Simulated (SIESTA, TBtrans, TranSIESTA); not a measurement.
## Green-function transport: K chain with one Li atom in line

How does K chain with one Li atom in line carry current as the voltage rises? The current runs along the third cell vector; the first and last atoms are layers of the leads.

Method: PBE, numerical atomic orbitals (SZP), PseudoDojo norm-conserving files converted to PSML; Green functions with half-infinite leads, in the first sound run; inputs show where later runs differ, in SIESTA 5.4.2, TranSIESTA 5.4.2 and TBtrans 5.4.2.

Most raw output is cut from this account.

### Step 1. Set-up

The cell holds 9 atoms: 8 K and 1 Li. Cell: a = 9.000 Å, b = 9.000 Å, c = 35.721 Å, α = 90.0°, β = 90.0°, γ = 90.0°. Regions: left electrode layer, 2 atoms (2 K); scattering region, 5 atoms (4 K and 1 Li); right electrode layer, 2 atoms (2 K). Vacuum lies along a and b. The structure's axis is c.

Structure file:

```xyz
9
Lattice="9.0000 0.0000 0.0000 0.0000 9.0000 0.0000 0.0000 0.0000 35.7212" Properties=species:S:1:pos:R:3
K     4.5000    4.5000    2.0500
K     4.5000    4.5000    6.1500
K     4.5000    4.5000   10.2500
K     4.5000    4.5000   14.3500
Li    4.5000    4.5000   17.8606
K     4.5000    4.5000   21.3712
K     4.5000    4.5000   25.4712
K     4.5000    4.5000   29.5712
K     4.5000    4.5000   33.6712
```

### Step 2. Bulk run of the lead

First the electrode alone: a periodic run of one principal layer, saved for the self-energies. Its Fermi level is the reference for all that follows.

Input file ELEC.fdf:

```
SystemLabel ELEC
NumberOfAtoms 2
NumberOfSpecies 2
%block ChemicalSpeciesLabel
  1 19 K
  2 3 Li
%endblock ChemicalSpeciesLabel
LatticeConstant 1.0 Ang
%block LatticeVectors
  9.000000 0.000000 0.000000
  0.000000 9.000000 0.000000
  0.000000 0.000000 8.200000
%endblock LatticeVectors
AtomicCoordinatesFormat Ang
%block AtomicCoordinatesAndAtomicSpecies
  4.500000 4.500000 2.050000 1
  4.500000 4.500000 6.150000 1
%endblock AtomicCoordinatesAndAtomicSpecies
XC.Functional GGA
XC.Authors PBE
PAO.BasisSize SZP
PAO.EnergyShift 0.01 Ry
PAO.SplitNorm 0.15
Mesh.Cutoff 300 Ry
ElectronicTemperature 300 K
Spin non-polarized
MaxSCFIterations 200
SCF.MustConverge true
SCF.DM.Tolerance 0.0001
SCF.H.Tolerance 0.001 eV
SCF.Mixer.Method Pulay
SCF.Mixer.Weight 0.1
SCF.Mixer.History 10
WriteMullikenPop 1
PAO.Polarization.NonPerturbative true
%block kgrid.MonkhorstPack
  1 0 0 0.0
  0 1 0 0.0
  0 0 38 0.0
%endblock kgrid.MonkhorstPack
Diag.ParallelOverK true
TS.HS.Save true
TS.DE.Save true
```

The run is started by

```
OMP_NUM_THREADS=1 mpirun -n 4 siesta ELEC.fdf > main.lead.out
```

Elapsed: 2.9 s, on 4 MPI ranks of Arm Neoverse V2, shared host; peak memory 0.8 GiB.

This step gave:

```yaml
free_energy: -1632.9817 eV
fermi_energy: -2.246 eV
orbitals: 16
largest_coupling_past_the_next_principal_layer: 0 eV
```

SIESTA lists orbital radii in bohr. The longest on the lead's atoms, 10.01 bohr, is 5.30 Å, so two such orbitals overlap up to 10.60 Å; the nearest atoms of layers two apart are 12.30 Å apart. The projectors of the pseudopotentials let the Hamiltonian reach a little farther than the overlap.

A principal layer may touch only the next one. The stored Hamiltonian has no element past the next layer.

### Step 3. The junction at zero bias

This step: PBE, numerical atomic orbitals (SZP), PseudoDojo norm-conserving files converted to PSML; open system by non-equilibrium Green functions (TranSIESTA 5.4.2).

Now the junction itself. A periodic cycle gives a start, then the density is found from Green functions with open boundaries, summed on a complex contour that starts below the deepest valence shell.

Input file DEV.fdf:

```
SystemLabel DEV
NumberOfAtoms 9
NumberOfSpecies 2
%block ChemicalSpeciesLabel
  1 19 K
  2 3 Li
%endblock ChemicalSpeciesLabel
LatticeConstant 1.0 Ang
%block LatticeVectors
  9.000000 0.000000 0.000000
  0.000000 9.000000 0.000000
  0.000000 0.000000 35.721200
%endblock LatticeVectors
AtomicCoordinatesFormat Ang
%block AtomicCoordinatesAndAtomicSpecies
  4.500000 4.500000 2.050000 1
  4.500000 4.500000 6.150000 1
  4.500000 4.500000 10.250000 1
  4.500000 4.500000 14.350000 1
  4.500000 4.500000 17.860600 2
  4.500000 4.500000 21.371200 1
  4.500000 4.500000 25.471200 1
  4.500000 4.500000 29.571200 1
  4.500000 4.500000 33.671200 1
%endblock AtomicCoordinatesAndAtomicSpecies
XC.Functional GGA
XC.Authors PBE
PAO.BasisSize SZP
PAO.EnergyShift 0.01 Ry
PAO.SplitNorm 0.15
Mesh.Cutoff 300 Ry
ElectronicTemperature 300 K
Spin non-polarized
MaxSCFIterations 200
SCF.MustConverge true
SCF.DM.Tolerance 0.002
SCF.H.Tolerance 0.03 eV
TS.SCF.DM.Tolerance 0.0001
TS.SCF.H.Tolerance 2.205e-04 Ry
SCF.Mixer.Method Pulay
SCF.Mixer.Weight 0.1
SCF.Mixer.History 10
WriteMullikenPop 1
PAO.Polarization.NonPerturbative true
%block kgrid.MonkhorstPack
  1 0 0 0.0
  0 1 0 0.0
  0 0 5 0.0
%endblock kgrid.MonkhorstPack
%block TS.Elecs
  Left
  Right
%endblock TS.Elecs
%block TS.Elec.Left
  HS ELEC.TSHS
  DM-init bulk
  chemical-potential Left
  semi-inf-direction -A3
  electrode-position 1
  bulk true
  Eta 0.0001 eV
  Out-of-core true
  tbt.Out-of-core false
%endblock TS.Elec.Left
%block TS.Elec.Right
  HS ELEC.TSHS
  DM-init bulk
  chemical-potential Right
  semi-inf-direction +A3
  electrode-position end -1
  bulk true
  Eta 0.0001 eV
  Out-of-core true
  tbt.Out-of-core false
%endblock TS.Elec.Right
%block TS.ChemPots
  Left
  Right
%endblock TS.ChemPots
%block TS.ChemPot.Left
  mu V/2
  contour.eq
    begin
      C-Left
      T-Left
    end
%endblock TS.ChemPot.Left
%block TS.Contour.C-Left
  part circle
  from -70.0 eV + V/2 to -10 kT + V/2
  points 40
  method g-legendre
%endblock TS.Contour.C-Left
%block TS.Contour.T-Left
  part tail
  from prev to inf
  points 10
  method g-fermi
%endblock TS.Contour.T-Left
%block TS.ChemPot.Right
  mu -V/2
  contour.eq
    begin
      C-Right
      T-Right
    end
%endblock TS.ChemPot.Right
%block TS.Contour.C-Right
  part circle
  from -70.0 eV - V/2 to -10 kT - V/2
  points 40
  method g-legendre
%endblock TS.Contour.C-Right
%block TS.Contour.T-Right
  part tail
  from prev to inf
  points 10
  method g-fermi
%endblock TS.Contour.T-Right
TS.Elecs.Neglect.Principal true
TS.Contours.Eq.Pole 2.5 eV
%block TS.Contours.nEq
  neq
%endblock TS.Contours.nEq
%block TS.Contour.nEq.neq
  part line
  from -|V|/2 - 5 kT to |V|/2 + 5 kT
  delta 0.02 eV
  method mid-rule
%endblock TS.Contour.nEq.neq
SaveElectrostaticPotential true
DM.UseSaveDM true
SolutionMethod transiesta
TS.Voltage 0 eV
TS.SCF.dQ.Converge false
TS.Contours.nEq.Eta 0.005 eV
```

The run is started by

```
OMP_NUM_THREADS=1 mpirun -n 4 siesta DEV.fdf > main.scf0.out
```

It took 24 s on 4 MPI ranks; peak memory 1.2 GiB.

Numbers from this step:

```yaml
orbitals: 69
excess_charge_of_the_open_region: 0.00155 e
```

The open region is not held to a fixed charge; it ends 0.0015 electron over neutrality, which is small.

### Step 4. Transmission at zero bias

This step: PBE, numerical atomic orbitals (SZP), PseudoDojo norm-conserving files converted to PSML; open system by non-equilibrium Green functions (TBtrans 5.4.2).

With the Hamiltonian fixed, the transmission follows on an energy grid along the real axis; no further self-consistency is needed.

Input file TBT.fdf:

```
TS.Voltage 0 eV
%block TBT.k
  1 0 0 0.0
  0 1 0 0.0
  0 0 1 0.0
%endblock TBT.k
%block TBT.Contour.line
  from -2.0125 eV to 2.0125 eV
  delta 0.025 eV
  method mid-rule
%endblock TBT.Contour.line
TBT.T.Bulk true
TBT.DOS.Gf true
TBT.T.Eig 3
TBT.Elecs.Eta 0.0001 eV
TBT.DOS.A true
TBT.Current.Orb true
%include DEV.fdf
```

The run is started by

```
OMP_NUM_THREADS=1 mpirun -n 4 tbtrans TBT.fdf > main.tbt0.out
```

It took 0.64 s on 4 MPI ranks; peak memory 0.19 GiB.

Numbers from this step:

| Item | Value |
| --- | --- |
| transmission at the Fermi level | 0.9248 |
| open channels of the lead | 0.9996 |
| conductance | 0.9243 G₀ |
| thermopower | -1.128 μV/K |

One spin; set to 0 where a lead has no channel. Transmission against energy, zero at the Fermi level:

```
energy (eV)  transmission
     -2.000             0
     -1.800             0
     -1.600             0
     -1.400             0
     -1.200             0
     -1.000             0
     -0.800             0
     -0.600         0.339
     -0.400         0.747
     -0.200         0.881
      0.000         0.925
      0.200         0.948
      0.400         0.970
      0.600         0.991
      0.800         1.000
      1.000         0.995
      1.200         0.984
      1.400         0.979
      1.600          1.28
      1.800         0.704
      2.000         0.948
```

Mulliken DOS an atom, one spin over height of the atomic layer and energy from the Fermi level.

log10 of the mean of each cell in states/eV. Values, 12 rows by 5 columns:
```
 0.2 -0.3 -0.3 -0.3  0.2
-0.1 -0.5 -0.2 -0.5 -0.1
-0.6 -0.6 -0.5 -0.6 -0.6
-0.6 -0.6 -0.5 -0.6 -0.6
-0.6 -0.5 -0.5 -0.5 -0.6
-0.5 -0.4 -0.5 -0.4 -0.5
-0.3 -0.4 -0.5 -0.4 -0.3
-0.3 -0.4 -0.4 -0.4 -0.3
-1.8 -1.4 -1.1 -1.4 -1.8
-4.5 -5.3 -5.1 -5.3 -4.5
-4.6 -5.6 -5.5 -5.6 -4.6
-4.6 -5.7 -5.7 -5.7 -4.6
```
Columns: height of the atomic layer (Å) from 10.2 to 25.5 (not evenly spaced); rows upwards: energy from the Fermi level (eV) from -2 to 2.

One spin. Open channels of the lead against energy, zero at the Fermi level:

```
energy (eV)  open channels of the lead
     -0.700                     2.1e-7
     -0.600                      0.999
     -0.500                      0.999
     -0.400                      0.999
     -0.300                      0.999
     -0.200                      0.999
     -0.100                      1.000
      0.000                      1.000
      0.100                      1.000
      0.200                      1.000
      0.300                      1.000
      0.400                      1.000
      0.500                      1.000
      0.600                      1.000
      0.700                      1.000
      0.800                      1.000
      0.900                      1.000
      1.000                      1.000
      1.100                      1.000
      1.200                      1.000
      1.300                      1.000
      1.400                      1.000
      1.500                      1.000
      1.600                       3.00
      1.700                       2.00
      1.800                       2.00
      1.900                       2.00
      2.000                       2.00
```

The density of states, device has structure finer than the step of the table below, so its rows give means over 0.2 eV, whole bins alone (the curve runs from -2 to 2 eV). Peaks (eV: height): -0.70: 1.60, -0.42: 2.64, 1.60: 6.82, 1.82: 5.01.

One spin; device region. Table of density of states, device by energy, zero at the Fermi level; means over each step:

```
energy (eV)  density of states, device (states/eV)
       -1.0                                 1.1e-4
       -0.8                                  0.102
       -0.6                                   1.61
       -0.4                                   2.59
       -0.2                                   2.25
        0.0                                   1.84
        0.2                                   1.57
        0.4                                   1.42
        0.6                                   1.36
        0.8                                   1.31
        1.0                                   1.27
        1.2                                   1.26
        1.4                                   1.38
        1.6                                   4.01
        1.8                                   4.92
```

Eigenchannel transmission against energy, zero at the Fermi level:

```
energy (eV)  channel 1  channel 2  channel 3
     -0.700     3.0e-5    3.7e-12          0
     -0.600      0.339    6.5e-12          0
     -0.500      0.604    6.8e-12          0
     -0.400      0.747    6.9e-12          0
     -0.300      0.832    6.9e-12          0
     -0.200      0.881    6.9e-12          0
     -0.100      0.908    6.9e-12          0
      0.000      0.925    6.9e-12          0
      0.100      0.937    6.9e-12          0
      0.200      0.948    6.9e-12          0
      0.300      0.959    6.9e-12          0
      0.400      0.970    6.9e-12          0
      0.500      0.981    6.8e-12          0
      0.600      0.991    6.8e-12          0
      0.700      0.997    6.7e-12          0
      0.800      1.000    6.7e-12          0
      0.900      0.999    6.7e-12          0
      1.000      0.995    6.6e-12          0
      1.100      0.990    6.6e-12          0
      1.200      0.984    6.5e-12    8.5e-14
      1.300      0.980    6.4e-12    2.3e-12
      1.400      0.979    2.8e-10    2.8e-10
      1.500      0.983     5.0e-8     5.0e-8
      1.600      0.994      0.145      0.145
      1.700      0.266      0.266     1.0e-7
      1.800      0.352      0.352     2.9e-8
      1.900      0.420      0.420     2.7e-8
      2.000      0.474      0.474     7.5e-8
```

The conductance is 0.924 G0. At the Fermi level one eigenchannel carries it, with T = 0.92. By hand: With G0 = 2e²/h = 77.48 µS, G = 0.924 × 77.48 µS = 71.6 µS, a resistance of 14.0 kΩ. Mott's formula S = −(π²k²T/3e) d ln T/dE has the factor 7.33 µV/K × eV at 300 K; T(−0.05 eV) = 0.9174 and T(+0.05 eV) = 0.9311 give a slope of 0.148 per eV and S ≈ -1.08 µV/K, against -1.13 from the full integral. The shot noise follows from the channels: F = ΣT(1 − T)/ΣT = 0.0695 / 0.925 = 0.075.

### Step 5. The open system under bias, bias 0.25 V

This step: PBE, numerical atomic orbitals (SZP), PseudoDojo norm-conserving files converted to PSML; open system by non-equilibrium Green functions (TranSIESTA 5.4.2).

The lower lead's level is set to +0.125 eV and the upper one's to -0.125 eV. The run starts from the density of the voltage before, since a large jump in bias often fails to converge.

Changes to DEV.fdf since step 3:

```diff
@@ -33,3 +33,3 @@
 Spin non-polarized
-MaxSCFIterations 200
+MaxSCFIterations 120
 SCF.MustConverge true
@@ -38,6 +38,6 @@
 TS.SCF.DM.Tolerance 0.0001
-TS.SCF.H.Tolerance 2.205e-04 Ry
+TS.SCF.H.Tolerance 3.675e-04 Ry
 SCF.Mixer.Method Pulay
 SCF.Mixer.Weight 0.1
-SCF.Mixer.History 10
+SCF.Mixer.History 4
 WriteMullikenPop 1
@@ -133,3 +133,3 @@
 SolutionMethod transiesta
-TS.Voltage 0 eV
+TS.Voltage 0.25 eV
 TS.SCF.dQ.Converge false
```

The run is started by

```
OMP_NUM_THREADS=1 mpirun -n 4 siesta DEV.fdf > main.scf0.25.out
```

Elapsed: 13 s, on 4 MPI ranks; peak memory 1.2 GiB.

Numbers from this step:

```yaml
excess_charge_of_the_open_region: -0.00332 e
```

Electrostatic, mean over the points within 1.5 Å of the atoms' projections. The potential energy less that at 0 V, bias 0.25 V by z:

z (Å), potential energy less that at 0 V, bias 0.25 V (eV) and a bar from the least value:
```
        0      0.125 ##############################
        2      0.112 ############################
        4      0.100 ###########################
        6      0.095 ##########################
        8      0.054 #####################
       10      0.026 ##################
       12      0.033 ###################
       14      0.012 ################
       16     -0.031 ###########
       18      0.002 ###############
       20      0.016 ################
       22     -0.033 ##########
       24     -0.049 ########
       26     -0.050 ########
       28     -0.092 ###
       30     -0.106 #
       32     -0.107 #
       34     -0.116
```

The open region is not held to a fixed charge; it ends 0.0033 electron under neutrality, which is small. Over a third of the bias falls in the electrode layers or within 2 Å of them; a longer scattering region was not tried.

### Step 6. Transmission and current under bias, bias 0.25 V

This step: PBE, numerical atomic orbitals (SZP), PseudoDojo norm-conserving files converted to PSML; open system by non-equilibrium Green functions (TBtrans 5.4.2).

The transmission is formed anew from the Hamiltonian under bias, and the current is its integral weighted by the difference of the leads' Fermi functions.

Changes to TBT.fdf since step 4:

```diff
@@ -1,2 +1,2 @@
-TS.Voltage 0 eV
+TS.Voltage 0.25 eV
 %block TBT.k
```

The run is started by

```
OMP_NUM_THREADS=1 mpirun -n 4 tbtrans TBT.fdf > main.tbt0.25.out
```

Wall time 0.64 s (4 MPI ranks); peak memory 0.19 GiB.

Numbers from this step:

```
transmission at the Fermi level : 0.9156
current                         : 1.77e-5 A, both spins
```

One spin; bias 0.25 V; set to 0 where a lead has no channel. Table of transmission by energy, zero at the mean Fermi level:

```
energy (eV)  transmission
     -2.000             0
     -1.800             0
     -1.600             0
     -1.400             0
     -1.200             0
     -1.000             0
     -0.800             0
     -0.600             0
     -0.400         0.817
     -0.200         0.879
      0.000         0.916
      0.200         0.942
      0.400         0.971
      0.600         0.992
      0.800         1.000
      0.825         1.000
      1.000         0.996
      1.200         0.988
      1.400         0.992
      1.600        5.4e-4
      1.800         0.813
      2.000         0.951
```

The current is 17.7 μA for both spins, so I/V is 0.915 G0. TBtrans prints one spin, half of that. By hand: Landauer's sum over the window from -0.125 to 0.125 eV: T at five even points is 0.896, 0.907, 0.916, 0.924, 0.932, Simpson's rule gives a mean of 0.915, and I ≈ 77.48 µS × 0.915 × 0.25 V = 17.7 μA, with sharp Fermi edges.

### Step 7. Self-consistent junction under bias, bias 0.5 V

This step: PBE, numerical atomic orbitals (SZP), PseudoDojo norm-conserving files converted to PSML; open system by non-equilibrium Green functions (TranSIESTA 5.4.2).

The bias moves on to 0.5 V from the last converged density.

Changes to DEV.fdf since step 5:

```diff
@@ -133,3 +133,3 @@
 SolutionMethod transiesta
-TS.Voltage 0.25 eV
+TS.Voltage 0.5 eV
 TS.SCF.dQ.Converge false
```

The run is started by

```
OMP_NUM_THREADS=1 mpirun -n 4 siesta DEV.fdf > main.scf0.5.out
```

It took 14 s on 4 MPI ranks; peak memory 1.2 GiB.

Electrostatic, mean over the points within 1.5 Å of the atoms' projections. The potential energy less that at 0 V, bias 0.5 V by z:

```
z (Å)  potential energy less that at 0 V, bias 0.5 V (eV)
    0                                               0.250
    1                                               0.236
    2                                               0.221
    3                                               0.204
    4                                               0.187
    5                                               0.172
    6                                               0.165
    7                                               0.147
    8                                              0.0588
    9                                              0.0241
   10                                              0.0307
   11                                              0.0511
   12                                              0.0720
   13                                              0.0654
   14                                              0.0213
   15                                             -0.0383
   16                                             -0.0813
   17                                             -0.0699
   18                                             -0.0108
   19                                              0.0434
   20                                              0.0311
   21                                             -0.0192
   22                                             -0.0766
   23                                              -0.120
   24                                              -0.128
   25                                              -0.123
   26                                              -0.132
   27                                              -0.161
   28                                              -0.206
   29                                              -0.235
   30                                              -0.218
   31                                              -0.213
   32                                              -0.215
   33                                              -0.222
   34                                              -0.231
   35                                              -0.242
```

The open region is not held to a fixed charge; it ends 0.021 electron under neutrality, which is small. Over a third of the bias falls in the electrode layers or within 2 Å of them; a longer scattering region was not tried.

(Part 1 of 3 ends here.)

[Logs are printed without paths, hosts, clocks, repeated set-up lines and the standing remarks that a program may print on its own settings, such as how far it seeks lower states.]

[Hosts, paths, dates, database ids (printed as entryN), source tags and the programs' standing remarks are cut or masked in the printed files.]
